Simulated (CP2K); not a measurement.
# Inner-shell spectrum of propylene carbonate, part 2 of 3

Where do the core excitations of propylene carbonate lie (O K edge), and which settings decide that?

CP2K 2026.2; core excitations of propylene carbonate by linear-response TDDFT with core-valence separation.

So far. Step 2 (Geometry): The optimisation converged. Bond lengths (Å): C1–C2 1.512, C2–C3 1.533, C2–O7 1.462, C3–O4 1.450, O4–C5 1.378, C5–O6 1.202, C5–O7 1.373, C–H 1.095 to 1.101.

## 4. GW2X correction, O K edge

Level of this step: core excitations by linear-response TDDFT with core-valence separation, all-electron GAPW, PBEh(45%), GW2X correction of the core level (CP2K).

Changed: GW2X switched on. The orbitals of the earlier run with this functional and basis are copied in, so most of the SCF is skipped.

File run.inp:

```
&GLOBAL
  PROJECT mol
  RUN_TYPE ENERGY
  PRINT_LEVEL LOW
  PREFERRED_DIAG_LIBRARY SCALAPACK
&END GLOBAL
&FORCE_EVAL
  &DFT
    BASIS_SET_FILE_NAME EMSL_BASIS_SETS
    POTENTIAL_FILE_NAME POTENTIAL
    AUTO_BASIS RI_XAS MEDIUM
    CHARGE 0
    &MGRID
      CUTOFF 300
      REL_CUTOFF 50
      NGRIDS 5
    &END MGRID
    &QS
      METHOD GAPW
    &END QS
    &POISSON
      PERIODIC NONE
      PSOLVER WAVELET
    &END POISSON
    &SCF
      SCF_GUESS RESTART
      EPS_SCF 1.0E-07
      MAX_SCF 60
    &END SCF
    &XC
      &XC_FUNCTIONAL
        &HYB_GGA_XC_PBEH
          _BETA 0.45
        &END HYB_GGA_XC_PBEH
      &END XC_FUNCTIONAL
      &HF
        FRACTION 0.45
        &MEMORY
          MAX_MEMORY 6000
        &END MEMORY
      &END HF
    &END XC
    &XAS_TDP
      &DONOR_STATES
        DEFINE_EXCITED BY_INDEX
        ATOM_LIST 4 6 7
        STATE_TYPES 1s 1s 1s
        N_SEARCH 7
        LOCALIZE
      &END DONOR_STATES
      TAMM_DANCOFF T
      N_EXCITED 30
      GRID O 150 200
      &KERNEL
        RI_REGION 3
        &XC_FUNCTIONAL
          &HYB_GGA_XC_PBEH
            _BETA 0.45
          &END HYB_GGA_XC_PBEH
        &END XC_FUNCTIONAL
        &EXACT_EXCHANGE
          FRACTION 0.45
        &END EXACT_EXCHANGE
      &END KERNEL
      &GW2X
      &END GW2X
    &END XAS_TDP
    &LOCALIZE
    &END LOCALIZE
  &END DFT
  &SUBSYS
    &CELL
      ABC 13 13 13
      PERIODIC NONE
    &END CELL
    &TOPOLOGY
      &CENTER_COORDINATES
      &END CENTER_COORDINATES
    &END TOPOLOGY
    &COORD
      C     1.645085    0.058038    0.402571
      C     0.356833    0.148951   -0.384248
      C    -0.627541   -1.008274   -0.176709
      O    -1.930347   -0.373543   -0.214463
      C    -1.759887    0.975800    0.007241
      O    -2.659694    1.761285    0.144375
      O    -0.427266    1.303946    0.050718
      H     1.441414   -0.065379    1.474201
      H     2.252658    0.959841    0.260167
      H     2.232386   -0.804210    0.056097
      H     0.563142    0.296826   -1.456042
      H    -0.586514   -1.763687   -0.968790
      H    -0.500269   -1.489594    0.804880
    &END COORD
    &KIND C
      BASIS_SET aug-cc-pVDZ
      POTENTIAL ALL
    &END KIND
    &KIND O
      BASIS_SET aug-cc-pVDZ
      POTENTIAL ALL
    &END KIND
    &KIND H
      BASIS_SET aug-cc-pVDZ
      POTENTIAL ALL
    &END KIND
  &END SUBSYS
&END FORCE_EVAL
```

Launch:

```
$ OMP_NUM_THREADS=2 cp2k.psmp -i run.inp -o run.out
```

Numbers of over 12 decimals in the logs are rounded to 6 here.

What it wrote:

```text
 [... SCF ...]
 Total energy:                                              -381.374751
 [...]
  # Start of calculations for donor state of type 1s for atom   6 of kind O
    The following localized MO(s) have been associated with the donor state(s)
    based on the overlap with the components of a minimal STO basis:
                                             Spin   MO index     overlap(sum)
                                                1          3          0.99576
    The next best overlap for spin 1 is 0.00000 for MO with index    1
    Mulliken population analysis retricted to the associated MO(s) yields:
                                                  Spin  MO index     charge
                                                     1         3      0.996
    - GW2X correction for donor MO with spin  1 and MO index    3:
                             iteration                convergence (eV)
                                     1                       16.633259
                                     2                        4.632285
                                     3                        0.124050
                                     4                        0.000073
      Final GW2X shift for this donor MO (eV):   5.132153
    Calculations done:
    First singlet XAS excitation energy (eV):                533.328857
    Ionization potentials for XPS (GW2X):                    537.963115
  # Start of calculations for donor state of type 1s for atom   7 of kind O
    The following localized MO(s) have been associated with the donor state(s)
    based on the overlap with the components of a minimal STO basis:
                                             Spin   MO index     overlap(sum)
                                                1          2          0.99605
    The next best overlap for spin 1 is 0.00000 for MO with index    1
    Mulliken population analysis retricted to the associated MO(s) yields:
                                                  Spin  MO index     charge
                                                     1         2      0.996
    - GW2X correction for donor MO with spin  1 and MO index    2:
                             iteration                convergence (eV)
[...]
Final GW2X shift for this donor MO (eV):   4.637204
    Calculations done:
    First singlet XAS excitation energy (eV):                536.535716
    Ionization potentials for XPS (GW2X):                    539.453218
  # Computing the RI 3-center Exchange integrals for batch    2(/   2) of 1 atoms of kind: O
  # Start of calculations for donor state of type 1s for atom   4 of kind O
    The following localized MO(s) have been associated with the donor state(s)
    based on the overlap with the components of a minimal STO basis:
                                             Spin   MO index     overlap(sum)
                                                1          1          0.99634
    The next best overlap for spin 1 is 0.00000 for MO with index    1
    Mulliken population analysis retricted to the associated MO(s) yields:
                                                  Spin  MO index     charge
                                                     1         1      0.997
    - GW2X correction for donor MO with spin  1 and MO index    1:
                             iteration                convergence (eV)
[...]
3                        0.099669
                                     4                        0.000045
      Final GW2X shift for this donor MO (eV):   4.760854
    Calculations done:
    First singlet XAS excitation energy (eV):                536.734695
    Ionization potentials for XPS (GW2X):                    539.630343
  !===========================================================================!
  !     End of TDDFPT driven X-rays absorption spectroscopy calculations      !
  !===========================================================================!
 ENERGY| Total FORCE_EVAL ( QS ) energy [hartree]           -379.601526
```

The job ended after 44 s (2 threads of Intel Xeon Platinum 8375C at 2.90GHz (Ice Lake), shared host; peak memory 2.5 GiB; 78 s of CPU time).

The closing ENERGY line (-379.602 Ha) differs from the SCF total energy (-381.375 Ha); it is printed after the GW2X step and isn't used here.

Against PBEh(45%) in aug-cc-pVDZ, the leading lines move by +4.77 eV (O4, to 536.74), +5.13 eV (O6, to 533.33) and +4.64 eV (O7, to 536.54).

| atom | GW2X shift (eV) | core ionisation energy (eV) | leading line (eV) | term value (eV) |
| --- | --- | --- | --- | --- |
| O4 | 4.76 | 539.63 | 536.74 | 2.89 |
| O6 | 5.13 | 537.96 | 533.33 | 4.63 |
| O7 | 4.64 | 539.45 | 536.54 | 2.91 |

## 5. Another functional, O K edge

Changed: functional from PBEh(45%) to PBE.

File run.inp:

```
&GLOBAL
  PROJECT mol
  RUN_TYPE ENERGY
  PRINT_LEVEL LOW
  PREFERRED_DIAG_LIBRARY SCALAPACK
&END GLOBAL
&FORCE_EVAL
  &DFT
    BASIS_SET_FILE_NAME EMSL_BASIS_SETS
    POTENTIAL_FILE_NAME POTENTIAL
    AUTO_BASIS RI_XAS MEDIUM
    CHARGE 0
    &MGRID
      CUTOFF 300
      REL_CUTOFF 50
      NGRIDS 5
    &END MGRID
    &QS
      METHOD GAPW
    &END QS
    &POISSON
      PERIODIC NONE
      PSOLVER WAVELET
    &END POISSON
    &SCF
      SCF_GUESS ATOMIC
      EPS_SCF 1.0E-07
      MAX_SCF 60
    &END SCF
    &XC
      &XC_FUNCTIONAL
        &PBE
        &END PBE
      &END XC_FUNCTIONAL
    &END XC
    &XAS_TDP
      &DONOR_STATES
        DEFINE_EXCITED BY_INDEX
        ATOM_LIST 4 6 7
        STATE_TYPES 1s 1s 1s
        N_SEARCH 7
        LOCALIZE
      &END DONOR_STATES
      TAMM_DANCOFF T
      N_EXCITED 30
      GRID O 150 200
      &KERNEL
        RI_REGION 3
        &XC_FUNCTIONAL
          &PBE
          &END PBE
        &END XC_FUNCTIONAL
      &END KERNEL
    &END XAS_TDP
    &LOCALIZE
    &END LOCALIZE
  &END DFT
  &SUBSYS
    &CELL
      ABC 13 13 13
      PERIODIC NONE
    &END CELL
    &TOPOLOGY
      &CENTER_COORDINATES
      &END CENTER_COORDINATES
    &END TOPOLOGY
    &COORD
      C     1.645085    0.058038    0.402571
      C     0.356833    0.148951   -0.384248
      C    -0.627541   -1.008274   -0.176709
      O    -1.930347   -0.373543   -0.214463
      C    -1.759887    0.975800    0.007241
      O    -2.659694    1.761285    0.144375
      O    -0.427266    1.303946    0.050718
      H     1.441414   -0.065379    1.474201
      H     2.252658    0.959841    0.260167
      H     2.232386   -0.804210    0.056097
      H     0.563142    0.296826   -1.456042
      H    -0.586514   -1.763687   -0.968790
      H    -0.500269   -1.489594    0.804880
    &END COORD
    &KIND C
      BASIS_SET aug-cc-pVDZ
      POTENTIAL ALL
    &END KIND
    &KIND O
      BASIS_SET aug-cc-pVDZ
      POTENTIAL ALL
    &END KIND
    &KIND H
      BASIS_SET aug-cc-pVDZ
      POTENTIAL ALL
    &END KIND
  &END SUBSYS
&END FORCE_EVAL
```

What it wrote:

```text
 [... SCF ...]
 Total energy:                                              -381.347232
 [...]
  # Start of calculations for donor state of type 1s for atom   6 of kind O
    The following localized MO(s) have been associated with the donor state(s)
    based on the overlap with the components of a minimal STO basis:
                                             Spin   MO index     overlap(sum)
                                                1          3          0.99393
[...]
Mulliken population analysis retricted to the associated MO(s) yields:
                                                  Spin  MO index     charge
                                                     1         1      0.995
    Calculations done:
    First singlet XAS excitation energy (eV):                511.674591
  !===========================================================================!
  !     End of TDDFPT driven X-rays absorption spectroscopy calculations      !
  !===========================================================================!
 ENERGY| Total FORCE_EVAL ( QS ) energy [hartree]           -381.347232
```

Elapsed: 70 s, on 2 threads; peak memory 1.2 GiB; 1.8 min of CPU time.

Against PBEh(45%) in aug-cc-pVDZ, the leading lines move by -19.87 eV (O4, to 512.10) and -19.85 eV (O7, to 512.05); the strength of O4's goes from 0.0164 to 0.0055, so the two may not be the same state. For O6 the rule picks another line of the list in the two runs, so no shift is given. The next line of O4 over the strength cut lies 0.16 eV higher, against 0.08.

## 6. Another basis, O K edge

Changed: basis from aug-cc-pVDZ to 6-311G**.

File run.inp:

```
&GLOBAL
  PROJECT mol
  RUN_TYPE ENERGY
  PRINT_LEVEL LOW
  PREFERRED_DIAG_LIBRARY SCALAPACK
&END GLOBAL
&FORCE_EVAL
  &DFT
    BASIS_SET_FILE_NAME EMSL_BASIS_SETS
    POTENTIAL_FILE_NAME POTENTIAL
    AUTO_BASIS RI_XAS MEDIUM
    CHARGE 0
    &MGRID
      CUTOFF 300
      REL_CUTOFF 50
      NGRIDS 5
    &END MGRID
    &QS
      METHOD GAPW
    &END QS
    &POISSON
      PERIODIC NONE
      PSOLVER WAVELET
    &END POISSON
    &SCF
      SCF_GUESS ATOMIC
      EPS_SCF 1.0E-07
      MAX_SCF 60
    &END SCF
    &XC
      &XC_FUNCTIONAL
        &HYB_GGA_XC_PBEH
          _BETA 0.45
        &END HYB_GGA_XC_PBEH
      &END XC_FUNCTIONAL
      &HF
        FRACTION 0.45
        &MEMORY
          MAX_MEMORY 6000
        &END MEMORY
      &END HF
    &END XC
    &XAS_TDP
      &DONOR_STATES
        DEFINE_EXCITED BY_INDEX
        ATOM_LIST 4 6 7
        STATE_TYPES 1s 1s 1s
        N_SEARCH 7
        LOCALIZE
      &END DONOR_STATES
      TAMM_DANCOFF T
      N_EXCITED 30
      GRID O 150 200
      &KERNEL
        RI_REGION 3
        &XC_FUNCTIONAL
          &HYB_GGA_XC_PBEH
            _BETA 0.45
          &END HYB_GGA_XC_PBEH
        &END XC_FUNCTIONAL
        &EXACT_EXCHANGE
          FRACTION 0.45
        &END EXACT_EXCHANGE
      &END KERNEL
    &END XAS_TDP
    &LOCALIZE
    &END LOCALIZE
  &END DFT
  &SUBSYS
    &CELL
      ABC 13 13 13
      PERIODIC NONE
    &END CELL
    &TOPOLOGY
      &CENTER_COORDINATES
      &END CENTER_COORDINATES
    &END TOPOLOGY
    &COORD
      C     1.645085    0.058038    0.402571
      C     0.356833    0.148951   -0.384248
      C    -0.627541   -1.008274   -0.176709
      O    -1.930347   -0.373543   -0.214463
      C    -1.759887    0.975800    0.007241
      O    -2.659694    1.761285    0.144375
      O    -0.427266    1.303946    0.050718
      H     1.441414   -0.065379    1.474201
      H     2.252658    0.959841    0.260167
      H     2.232386   -0.804210    0.056097
      H     0.563142    0.296826   -1.456042
      H    -0.586514   -1.763687   -0.968790
      H    -0.500269   -1.489594    0.804880
    &END COORD
    &KIND C
      BASIS_SET 6-311G**
      POTENTIAL ALL
    &END KIND
    &KIND O
      BASIS_SET 6-311G**
      POTENTIAL ALL
    &END KIND
    &KIND H
      BASIS_SET 6-311G**
      POTENTIAL ALL
    &END KIND
  &END SUBSYS
&END FORCE_EVAL
```

What it wrote:

```text
 [... SCF ...]
 Total energy:                                              -381.412953
 [...]
  # Start of calculations for donor state of type 1s for atom   6 of kind O
    The following localized MO(s) have been associated with the donor state(s)
    based on the overlap with the components of a minimal STO basis:
                                             Spin   MO index     overlap(sum)
                                                1          3          0.99914
[...]
Mulliken population analysis retricted to the associated MO(s) yields:
                                                  Spin  MO index     charge
                                                     1         1      1.000
    Calculations done:
    First singlet XAS excitation energy (eV):                531.533040
  !===========================================================================!
  !     End of TDDFPT driven X-rays absorption spectroscopy calculations      !
  !===========================================================================!
 ENERGY| Total FORCE_EVAL ( QS ) energy [hartree]           -381.412953
```

Wall time 62 s (2 threads); peak memory 1.5 GiB; 1.7 min of CPU time.

Against PBEh(45%) in aug-cc-pVDZ, the leading lines move by -0.44 eV (O4, to 531.53), -0.65 eV (O6, to 527.55) and -0.43 eV (O7, to 531.47); the strength of O4's goes from 0.0164 to 0.0242.

| atom | energy (eV) | states | strength, one atom |
| --- | --- | --- | --- |
| O4 (bonded to 2 C) | 531.53 | 1 | 0.0242 |
|  | 531.57 | 1 | 0.0283 |
|  | 533.31 | 1 | 0.0156 |
|  | 533.98 | 1 | 0.0246 |
| O6 (bonded to C) | 527.55 | 1 | 0.0405 |
|  | 531.93 | 1 | 0.0082 |
|  | 533.43 | 1 | 0.0036 |
|  | 533.84 | 1 | 0.0073 |
| O7 (bonded to 2 C) | 531.47 | 1 | 0.0171 |
|  | 531.64 | 1 | 0.0364 |
|  | 533.26 | 1 | 0.0129 |
|  | 533.98 | 1 | 0.0284 |

(Continued in part 3 of 3.)

[Banner, clock and machine lines of the logs are left out without a mark of their own.]

[Logs are printed without paths, hosts, clocks, repeated set-up lines and the standing remarks that a program may print on its own settings, such as how far it seeks lower states.]

[Hosts, paths, dates, database ids (printed as entryN), source tags and the programs' standing remarks are cut or masked in the printed files.]
